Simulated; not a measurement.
The system is 1 ML Fe on Mo(001), 3 substrate layers, relaxed.

The cell holds 8 atoms: 6 Mo and 2 Fe. Its edges and angles: a = 3.147 Å, b = 6.294 Å, c = 18.535 Å, α = 90.0°, β = 90.0°, γ = 90.0°. Relaxed from a cell built as: pseudomorphic film on a typed substrate lattice, hard-sphere layer spacings, unrelaxed, 14 A of vacuum. Vacuum lies along c.

```xyz
8
Lattice="3.1468 0.0000 0.0000 0.0000 6.2937 0.0000 0.0000 0.0000 18.5349" Properties=species:S:1:pos:R:3
Mo    0.0000    0.0000    7.1495
Mo    0.0000    3.1468    7.1495
Mo    1.5734    1.5734    8.5176
Mo    1.5734    4.7202    8.5176
Mo    0.0000    0.0000   10.2008
Mo    0.0000    3.1468   10.2008
Fe    1.5734    1.5734   11.3872
Fe    1.5734    4.7202   11.3872
```

Level of theory: PBE; plane-wave spin-polarised DFT, collinear, PAW, self-consistent single point; PAW set soft_1. Settings: cutoff 420 eV, 12×6×1 k-mesh, Fermi-Dirac occupations, smearing width 0.05 eV, initial order antiferro q=(0,1/2,0) +-, supercell matrix ([1, 0, 0], [0, 2, 0], [0, 0, 1]), start orbitals atoms, PAW set soft 1, starting moments 0 0 0 0 0 0 2.8 -2.8 μB. Functional: PBE.

Question: Predict the site moment.

Opposed moments of equal size cancel, so the cell has no net moment. Symmetry leaves 4 kinds of site among the 8 atoms, and equivalent atoms carry values of equal size. Of the site moment by atom, the largest in size is 2.17 μB, on Fe7.

Site moment by atom:

```
atom  site moment (μB)
 Mo1              0.00
 Mo2              0.00
 Mo3              0.00
 Mo4              0.00
 Mo5              0.00
 Mo6              0.00
 Fe7              2.17
 Fe8             -2.17
```

[Logs and program files are shortened in this print: banners, set-up blocks, solver, clock and traceback lines can be left out without a mark of their own.]

Measured cost: 58 s on 4 threads of Arm Neoverse V1, shared host (SCF, PBE, spin-polarised, FeMo3, 8 atoms, k-mesh 12×6×1, cutoff 420 eV).

[Logs are printed without paths, hosts, clocks, repeated set-up lines and the standing remarks that a program may print on its own settings, such as how far it seeks lower states.]

[Hosts, paths, dates, database ids (printed as entryN), source tags and the programs' standing remarks are cut or masked in the printed files.]

[Where a cell is said to come from a database of computed structures, the database is the Materials Project.]
